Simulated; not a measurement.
# MgSe (001) on Ir(100): work function and capacitance, part 2 of 5

Aim: how a film of MgSe (001) changes the work function of Ir(100), and how thick it looks to a field.

Plane-wave DFT, PBE, built-in PAW.

So far, work function, upper face (eV): step 2 (the bare metal) 5.55.

### Step 3. Film on the metal, relaxed, 10 atoms, units 1

System of this step: 1 unit of MgSe (001) on Ir(100). The cell holds 10 atoms: 8 Ir, 1 Mg and 1 Se. Cell: a = 3.861 Å, b = 3.861 Å, c = 26.696 Å, α = 90.0°, β = 90.0°, γ = 90.0°. Regions: metal, 8 atoms (8 Ir); film, 2 atoms (1 Mg and 1 Se). Vacuum lies along c.

The structure is relaxed first, because levels and dipoles at a surface follow the positions of the outer atoms.

input.yaml reads:

```yaml
crystal:
  lattice:
    - [3.86080303, 0.0, 0.0]
    - [0.0, 3.86080303, 0.0]
    - [0.0, 0.0, 26.6961574672]
  atoms:
    - { symbol: Ir, position: [0.0, 0.5, 0.3371271694] }
    - { symbol: Ir, position: [0.5, 0.0, 0.3371271694] }
    - { symbol: Ir, position: [0.0, 0.0, 0.4087374435] }
    - { symbol: Ir, position: [0.5, 0.5, 0.4087374435] }
    - { symbol: Ir, position: [0.0, 0.5, 0.4803477177] }
    - { symbol: Ir, position: [0.5, 0.0, 0.4803477177] }
    - { symbol: Ir, position: [0.0, 0.0, 0.5519579919] }
    - { symbol: Ir, position: [0.5, 0.5, 0.5519579919] }
    - { symbol: Mg, position: [0.0, 0.0, 0.6628728306] }
    - { symbol: Se, position: [0.5, 0.5, 0.6628728306] }
kpoints:
  mp_grid: { grid: [10, 10, 1] }
hamiltonian:
  xc: pbe
scf:
  occupations: { method: fermi_dirac, width: 0.1 }
  convergence: { dr2_threshold: 1.0e-09 }
efield:
  axis: 3
  dipole_correction: true
  ramp_position: 0.97
  ramp_width: 0.06
relax:
  f_tol: 0.01
  max_steps: 90
  constraints: [{ sites: [0, 1, 2, 3] }]
output:
  write_potential: true
  write_density: true
  volumetric_format: npy
```

Command:

```console
$ dft run input.yaml --threads 4 --pin off --max-ram 12288MiB --backend cpu --events-out ev --progress --plain --runs-dir out
```

Numbers of over 12 decimals in the logs are rounded to 6 here.

Output:

```text
[...]
Crystal: 10 atoms, lattice volume = 397.928 Å³
Basis set: ecut = 420 eV, 7849 PW (Γ), exchange–correlation on 54×54×360 points (8 copies of the dense FFT grid, shifted against one another)
Bands: 98, of which v1, the nominal top of the filled ones, is band 81 counted from 1 (80 counted from 0)
Symmetry: 8 space group operations
[...]
k-points: 21 of 100
[...]
SCF iter   1: F=—  HF=-102872.786065 eV  |F-HF|=—  |Δ(HF+E_count)|=         —  Δρ=8.94e-3  dr2=5.35e0  ethr=1.77e-3  p=0.168 e·Å  D=7.65e-2 V/Å  ΔV_dip=-2.04 eV  dr2_dipole=1.70e0  V_vac-E_F(+/−)=3.23/5.27 eV  ⟨swp⟩=8.2  Hψ=8726  notcnv=0  defer=26
[...]
SCF iter  11: F=-102872.677916 eV  HF=-102872.677916 eV  |F-HF|=6.78e-9  |Δ(HF+E_count)|=   1.03e-8  Δρ=2.34e-7  dr2=3.76e-10  ethr=1.00e-12  p=0.161 e·Å  D=7.31e-2 V/Å  ΔV_dip=-1.95 eV  dr2_dipole=2.77e-12  V_vac-E_F(+/−)=3.58/5.53 eV  ⟨swp⟩=9.0  Hψ=12777  notcnv=0
SCF 1 converged in 11 iterations: F = -102872.677916 eV  dr2 = 3.76e-10
[...]
relax step   1: F+E_penalty+E_count = -102872.67791630 eV  Δ(F+E_penalty+E_count) = +0.000e0 eV  max|allowed force component| = 1.078e0 eV/Å  Δτ_max = 0.0000 Å  (11 SCF iters, accepted)
[...]
SCF iter  11: F=-102873.083810 eV  HF=-102873.083810 eV  |F-HF|=6.26e-10  |Δ(HF+E_count)|=   6.07e-9  Δρ=1.29e-7  dr2=7.38e-11  ethr=1.00e-12  p=0.172 e·Å  D=7.82e-2 V/Å  ΔV_dip=-2.09 eV  dr2_dipole=4.64e-12  V_vac-E_F(+/−)=3.48/5.57 eV  ⟨swp⟩=8.0  Hψ=11571  notcnv=0
SCF 2 converged in 11 iterations: F = -102873.083810 eV  dr2 = 7.38e-11
relax step   2: F+E_penalty+E_count = -102873.08381048 eV  Δ(F+E_penalty+E_count) = -4.059e-1 eV  max|allowed force component| = 7.929e-1 eV/Å  Δτ_max = 0.1950 Å  (11 SCF iters, accepted)
SCF iter   1: F=—  HF=-102873.205944 eV  |F-HF|=—  |Δ(HF+E_count)|=         —  Δρ=3.76e-3  dr2=3.54e-1  ethr=7.58e-4  p=0.172 e·Å  D=7.82e-2 V/Å  ΔV_dip=-2.09 eV  dr2_dipole=8.32e-2  V_vac-E_F(+/−)=3.50/5.59 eV  ⟨swp⟩=7.5  Hψ=5651  notcnv=0  defer=27
[...]
SCF iter  10: F=-102873.199827 eV  HF=-102873.199827 eV  |F-HF|=5.09e-9  |Δ(HF+E_count)|=   2.79e-8  Δρ=2.15e-7  dr2=3.44e-10  ethr=1.00e-12  p=0.162 e·Å  D=7.39e-2 V/Å  ΔV_dip=-1.97 eV  dr2_dipole=7.74e-12  V_vac-E_F(+/−)=3.59/5.57 eV  ⟨swp⟩=8.9  Hψ=12728  notcnv=0
SCF 3 converged in 10 iterations: F = -102873.199827 eV  dr2 = 3.44e-10
relax step   3: F+E_penalty+E_count = -102873.19982670 eV  Δ(F+E_penalty+E_count) = -1.160e-1 eV  max|allowed force component| = 5.232e-1 eV/Å  Δτ_max = 0.1949 Å  (10 SCF iters, accepted)
[...]
relax step   4: F+E_penalty+E_count = -102873.21544159 eV  Δ(F+E_penalty+E_count) = -1.561e-2 eV  max|allowed force component| = 3.191e-1 eV/Å  Δτ_max = 0.1040 Å  (10 SCF iters, accepted)
[...]
relax step   5: F+E_penalty+E_count = -102873.22267485 eV  Δ(F+E_penalty+E_count) = -7.233e-3 eV  max|allowed force component| = 1.439e-2 eV/Å  Δτ_max = 0.0361 Å  (9 SCF iters, accepted)
SCF iter   1: F=—  HF=-102873.223564 eV  |F-HF|=—  |Δ(HF+E_count)|=         —  Δρ=7.76e-5  dr2=9.12e-5  ethr=2.10e-7  p=0.158 e·Å  D=7.18e-2 V/Å  ΔV_dip=-1.92 eV  dr2_dipole=4.35e-5  V_vac-E_F(+/−)=3.63/5.55 eV  ⟨swp⟩=3.0  Hψ=3803  notcnv=0  defer=50
[...]
SCF iter   7: F=-102873.222703 eV  HF=-102873.222703 eV  |F-HF|=1.69e-9  |Δ(HF+E_count)|=   1.36e-8  Δρ=1.48e-7  dr2=1.84e-10  ethr=1.00e-12  p=0.159 e·Å  D=7.22e-2 V/Å  ΔV_dip=-1.93 eV  dr2_dipole=1.70e-11  V_vac-E_F(+/−)=3.62/5.55 eV  ⟨swp⟩=9.0  Hψ=12291  notcnv=0
SCF 6 converged in 7 iterations: F = -102873.222703 eV  dr2 = 1.84e-10
relax step   6: F+E_penalty+E_count = -102873.22270252 eV  Δ(F+E_penalty+E_count) = -2.767e-5 eV  max|allowed force component| = 6.116e-3 eV/Å  Δτ_max = 0.0026 Å  (7 SCF iters, accepted)
NSCF: frozen V_eff on 21 k-points
[...]
SCF converged after 7 iterations
Free energy (F): -102873.222703 eV
[...]
Internal energy: -102872.865005 eV  (E = F + TS)
E sigma→0 (E₀):  -102873.043854 eV
Entropy (-TS):   -0.357698 eV (-35.770 meV/atom)
Fermi energy:    5.355039 eV
Dipole field:    D = 0.072231 V/Å  (p = 0.158841 e·Å, saw-weighted, corrected)
Work function:   Φ+ = 3.6242 eV   Φ− = 5.5524 eV
[...]
--- Forces (eV/Å), atoms counted from 1 ---
  atom   1  Ir    -0.00000000     0.00000000     0.72566531
  atom   2  Ir     0.00000000     0.00000000     0.72566531
  atom   3  Ir    -0.00000000     0.00000000    -0.81192029
  atom   4  Ir     0.00000000     0.00000000    -0.63795383
  atom   5  Ir     0.00000000     0.00000000    -0.00053939
  atom   6  Ir    -0.00000000     0.00000000    -0.00053939
  atom   7  Ir     0.00000000     0.00000000     0.00040522
  atom   8  Ir    -0.00000000     0.00000000    -0.00477741
  atom   9  Mg    -0.00000000     0.00000000    -0.00211845
  atom  10  Se    -0.00000000     0.00000000     0.00611645
  max |Σ_I F_I| component: 3.54e-6 eV/Å
--- Band table (eV; the first three rows and the last of 21) ---
  k-point 0: bands = [... 77 lower, 5.4811, 5.4811, 5.7924, 6.1221, 6.2458, 6.3733, 6.4368, 6.4368, ... 13 higher]
  k-point 1: bands = [... 77 lower, 5.4037, 5.4197, 5.7355, 5.7916, 6.1087, 6.2435, 6.2758, 6.4126, ... 13 higher]
  k-point 2: bands = [... 77 lower, 5.1191, 5.1460, 5.2803, 5.5653, 5.7411, 5.8462, 5.9644, 6.2903, ... 13 higher]
  k-point 20: bands = [... 77 lower, 5.0745, 5.0823, 5.0823, 5.3059, 5.4298, 6.0003, 6.0003, 6.0484, ... 13 higher]
--- Relaxed structure (6 steps of the walk, 6 accepted, 0 SCFs on fresh bases) ---
  F+E_penalty+E_count = -102873.22270252 eV   max|allowed force component| = 6.116e-3 eV/Å
  atoms:
    - { symbol: Ir, position: [0.0, 0.5, 0.3371271694] }
    - { symbol: Ir, position: [0.5, 0.0, 0.3371271694] }
    - { symbol: Ir, position: [0.0, 0.0, 0.408737] }
    - { symbol: Ir, position: [0.5, 0.5, 0.408737] }
    - { symbol: Ir, position: [0, 0.5, 0.482526] }
    - { symbol: Ir, position: [0.5, 0.0, 0.482526] }
    - { symbol: Ir, position: [0, 0.0, 0.548987] }
    - { symbol: Ir, position: [0.5, 0.5, 0.556200] }
    - { symbol: Mg, position: [0, 0.0, 0.645895] }
    - { symbol: Se, position: [0.5, 0.5, 0.653099] }
```

It took 2.4 min on 4 threads of Arm Neoverse V1, shared host; peak memory 1.3 GiB; 9.2 min of CPU time.

The steps of the relaxation:

```
step  energy less that of the first step (eV)  largest force component (eV/Å)
   1                                   0.0000                          1.0782
   2                                  -0.4059                          0.7929
   3                                  -0.5219                          0.5232
   4                                  -0.5375                          0.3191
   5                                  -0.5448                          0.0144
   6                                  -0.5448                          0.0061
```

Forces are held to the 8 operations that the run works with; a distortion that breaks them can't arise in this run.

The atoms that moved most (Å):

```
atom     dx     dy      dz  length
 Mg9  0.000  0.000  -0.453   0.453
Se10  0.000  0.000  -0.261   0.261
 Ir8  0.000  0.000   0.113   0.113
 Ir7  0.000  0.000  -0.079   0.079
 Ir5  0.000  0.000   0.058   0.058
 Ir6  0.000  0.000   0.058   0.058
```

The relaxed structure:

```cif
data_structure
_symmetry_space_group_name_H-M 'P 1'
_symmetry_Int_Tables_number 1
_cell_length_a 3.8608
_cell_length_b 3.8608
_cell_length_c 26.6962
_cell_angle_alpha 90.000
_cell_angle_beta 90.000
_cell_angle_gamma 90.000
_cell_volume 397.93
loop_
_atom_site_label
_atom_site_type_symbol
_atom_site_fract_x
_atom_site_fract_y
_atom_site_fract_z
_atom_site_occupancy
Ir1 Ir 0.00000 0.50000 0.33713 1
Ir2 Ir 0.50000 0.00000 0.33713 1
Ir3 Ir 0.00000 0.00000 0.40874 1
Ir4 Ir 0.50000 0.50000 0.40874 1
Ir5 Ir 0.00000 0.50000 0.48253 1
Ir6 Ir 0.50000 0.00000 0.48253 1
Ir7 Ir 0.00000 0.00000 0.54899 1
Ir8 Ir 0.50000 0.50000 0.55620 1
Mg9 Mg 0.00000 0.00000 0.64589 1
Se10 Se 0.50000 0.50000 0.65310 1
```

This step gave:

- energy at zero smearing: -102873.0439 eV
- work function, upper face: 3.624 eV
- work function, lower face: 5.552 eV
- dipole along the normal: 0.1588 e·Å
- step between the vacuum levels: -1.928 eV

Running mean over 1.912 and then 2.73 Å of the planar mean; the ramp of the sawtooth is left out. Electron's electrostatic potential energy less the Fermi level against z:

```
z (Å)  electron's electrostatic potential energy less the Fermi level (eV)
  3.5                                                                 5.55
  4.0                                                                 5.55
  4.5                                                                 5.55
  5.0                                                                 5.53
  5.5                                                                 5.48
  6.0                                                                 5.25
  6.5                                                                 4.44
  7.0                                                                 2.53
  7.5                                                               -0.343
  8.0                                                                -3.59
  8.5                                                                -6.85
  9.0                                                                -9.78
  9.5                                                                -11.8
 10.0                                                                -12.7
 10.5                                                                -12.9
 11.0                                                                -12.9
 11.5                                                                -13.0
 12.0                                                                -13.1
 12.5                                                                -13.2
 13.0                                                                -13.3
 13.5                                                                -13.3
 14.0                                                                -12.8
 14.5                                                                -11.6
 15.0                                                                -9.71
 15.5                                                                -7.93
 16.0                                                                -6.55
 16.5                                                                -5.39
 17.0                                                                -4.36
 17.5                                                                -3.49
 18.0                                                                -2.42
 18.5                                                               -0.923
 19.0                                                                0.794
 19.5                                                                 2.26
 20.0                                                                 3.13
 20.5                                                                 3.49
 21.0                                                                 3.59
 21.5                                                                 3.61
 22.0                                                                 3.62
 22.5                                                                 3.62
 23.0                                                                 3.62
 23.5                                                                 3.62
```

The relaxation took 6 steps and lowered the energy by 0.54 eV; the largest force on the free atoms ends at 0.0061 eV/Å.

The work function is now 3.62 eV, -1.93 eV from the bare metal.

### Step 4. Single point, 10 atoms, units 1, field 0.1 V/Å

A sawtooth potential applies the field, turning back in the middle of the vacuum. With the dipole correction the typed value is the field outside the slab. The induced dipole is small, so the SCF threshold is tight.

input.yaml reads:

```yaml
crystal:
  lattice:
    - [3.86080303, 0.0, 0.0]
    - [0.0, 3.86080303, 0.0]
    - [0.0, 0.0, 26.6961574672]
  atoms:
    - { symbol: Ir, position: [0.0, 0.5, 0.3371271694] }
    - { symbol: Ir, position: [0.5, 0.0, 0.3371271694] }
    - { symbol: Ir, position: [0.0, 0.0, 0.4087374435] }
    - { symbol: Ir, position: [0.5, 0.5, 0.4087374435] }
    - { symbol: Ir, position: [0.0, 0.5, 0.482526011] }
    - { symbol: Ir, position: [0.5, 0.0, 0.482526011] }
    - { symbol: Ir, position: [0.0, 0.0, 0.5489867599] }
    - { symbol: Ir, position: [0.5, 0.5, 0.5561999378] }
    - { symbol: Mg, position: [0.0, 0.0, 0.6458945741] }
    - { symbol: Se, position: [0.5, 0.5, 0.6530991169] }
kpoints:
  mp_grid: { grid: [10, 10, 1] }
hamiltonian:
  xc: pbe
scf:
  occupations: { method: fermi_dirac, width: 0.1 }
  convergence: { dr2_threshold: 1.0e-10 }
efield:
  axis: 3
  dipole_correction: true
  ramp_position: 0.9497
  ramp_width: 0.0837
  amplitude: 0.1
output:
  write_potential: true
  write_density: true
  volumetric_format: npy
```

Output:

```text
[...]
Crystal: 10 atoms, lattice volume = 397.928 Å³
Basis set: ecut = 420 eV, 7849 PW (Γ)
Bands: 98, of which v1, the nominal top of the filled ones, is band 81 counted from 1 (80 counted from 0)
Symmetry: 8 space group operations
[...]
k-points: 21 of 100
[...]
SCF iter   1: F=—  HF=-102874.694287 eV  |F-HF|=—  |Δ(HF+E_count)|=         —  Δρ=2.77e-2  dr2=7.07e0  ethr=3.10e-3  p=0.093 e·Å  D=4.21e-2 V/Å  ΔV_dip=-1.12 eV  dr2_dipole=5.52e-1  V_vac-E_F(+/−)=7.22/5.97 eV  ⟨swp⟩=8.7  Hψ=9095  notcnv=0  defer=21
[...]
SCF iter  13: F=-102873.243272 eV  HF=-102873.243272 eV  |F-HF|=2.76e-10  |Δ(HF+E_count)|=  3.93e-10  Δρ=7.15e-8  dr2=4.25e-11  ethr=1.00e-12  p=0.252 e·Å  D=1.15e-1 V/Å  ΔV_dip=-3.06 eV  dr2_dipole=4.59e-17  V_vac-E_F(+/−)=4.22/4.91 eV  ⟨swp⟩=13.5  Hψ=6232  notcnv=0
SCF 1 converged in 13 iterations: F = -102873.243272 eV  dr2 = 4.25e-11
[...]
SCF converged after 13 iterations
Free energy (F): -102873.243272 eV
[...]
Internal energy: -102872.885704 eV  (E = F + TS)
E sigma→0 (E₀):  -102873.064488 eV
Entropy (-TS):   -0.357568 eV (-35.757 meV/atom)
Fermi energy:    5.331196 eV
Dipole field:    D = 0.114705 V/Å  (p = 0.252246 e·Å, saw-weighted, corrected)
Work function:   not extracted (applied field tilts the vacuum); planar V_es + V_field profile in the machine report
[...]
--- Band table (eV; the first three rows and the last of 21) ---
  k-point 0: bands = [... 77 lower, 5.4584, 5.4584, 5.7680, 6.0982, 6.2230, 6.3496, 6.4132, 6.4132, ... 13 higher]
  k-point 1: bands = [... 77 lower, 5.3812, 5.3946, 5.7114, 5.7663, 6.0822, 6.2199, 6.2519, 6.3889, ... 13 higher]
  k-point 2: bands = [... 77 lower, 5.0959, 5.1233, 5.2575, 5.5411, 5.7183, 5.8224, 5.9409, 6.2666, ... 13 higher]
  k-point 20: bands = [... 77 lower, 5.0507, 5.0590, 5.0590, 5.2821, 5.4102, 5.9766, 5.9766, 6.0247, ... 13 higher]
```

It took 39 s on 4 threads; peak memory 1.5 GiB.

Numbers from this step:

| Property | Result |
| --- | --- |
| energy at zero smearing | -102873.0645 eV |
| dipole along the normal | 0.2522 e·Å |

The dipole is 0.252 e·Å.

### Step 5. Atoms held, 10 atoms, units 1, field -0.1 V/Å

Changes to input.yaml since step 4:

```diff
@@ -28,3 +28,3 @@
   ramp_width: 0.0837
-  amplitude: 0.1
+  amplitude: -0.1
 output:
```

Output:

```text
[...]
Crystal: 10 atoms, lattice volume = 397.928 Å³
Basis set: ecut = 420 eV, 7849 PW (Γ)
Bands: 98, of which v1, the nominal top of the filled ones, is band 81 counted from 1 (80 counted from 0)
Symmetry: 8 space group operations
[...]
k-points: 21 of 100
[...]
SCF iter   1: F=—  HF=-102874.679624 eV  |F-HF|=—  |Δ(HF+E_count)|=         —  Δρ=2.77e-2  dr2=7.15e0  ethr=3.10e-3  p=-0.092 e·Å  D=-4.21e-2 V/Å  ΔV_dip=1.12 eV  dr2_dipole=4.95e-1  V_vac-E_F(+/−)=5.97/7.23 eV  ⟨swp⟩=8.8  Hψ=9113  notcnv=0  defer=20
[...]
SCF iter  13: F=-102873.211502 eV  HF=-102873.211502 eV  |F-HF|=1.89e-10  |Δ(HF+E_count)|=  4.37e-11  Δρ=7.27e-8  dr2=4.82e-11  ethr=1.00e-12  p=0.065 e·Å  D=2.97e-2 V/Å  ΔV_dip=-0.79 eV  dr2_dipole=1.09e-13  V_vac-E_F(+/−)=2.96/6.14 eV  ⟨swp⟩=13.9  Hψ=6186  notcnv=0
SCF 1 converged in 13 iterations: F = -102873.211502 eV  dr2 = 4.82e-11
[...]
SCF converged after 13 iterations
Free energy (F): -102873.211502 eV
[...]
Internal energy: -102872.853667 eV  (E = F + TS)
E sigma→0 (E₀):  -102873.032584 eV
Entropy (-TS):   -0.357835 eV (-35.783 meV/atom)
Fermi energy:    5.345172 eV
Dipole field:    D = 0.029736 V/Å  (p = 0.065391 e·Å, saw-weighted, corrected)
Work function:   not extracted (applied field tilts the vacuum); planar V_es + V_field profile in the machine report
[...]
--- Band table (eV; the first three rows and the last of 21) ---
  k-point 0: bands = [... 77 lower, 5.4702, 5.4702, 5.7832, 6.1122, 6.2322, 6.3633, 6.4268, 6.4268, ... 13 higher]
  k-point 1: bands = [... 77 lower, 5.3927, 5.4112, 5.7258, 5.7832, 6.1014, 6.2334, 6.2659, 6.4025, ... 13 higher]
  k-point 2: bands = [... 77 lower, 5.1086, 5.1351, 5.2695, 5.5558, 5.7300, 5.8364, 5.9542, 6.2802, ... 13 higher]
  k-point 20: bands = [... 77 lower, 5.0645, 5.0719, 5.0719, 5.2960, 5.4157, 5.9902, 5.9902, 6.0383, ... 13 higher]
```

It took 39 s on 4 threads; peak memory 1.5 GiB.

This step gave:

| Item | Value |
| --- | --- |
| energy at zero smearing | -102873.0326 eV |
| dipole along the normal | 0.06539 e·Å |

The dipole is 0.0654 e·Å.

[end of part 2 of 5]

[Logs are printed without paths, hosts, clocks, repeated set-up lines and the standing remarks that a program may print on its own settings, such as how far it seeks lower states.]

[Hosts, paths, dates, database ids (printed as entryN), source tags and the programs' standing remarks are cut or masked in the printed files.]

[Maps of the electrostatic potential energy from the program leave out the sawtooth potential of an applied field or a dipole correction, so their vacuum need not be flat; planar profiles and work functions include it.]
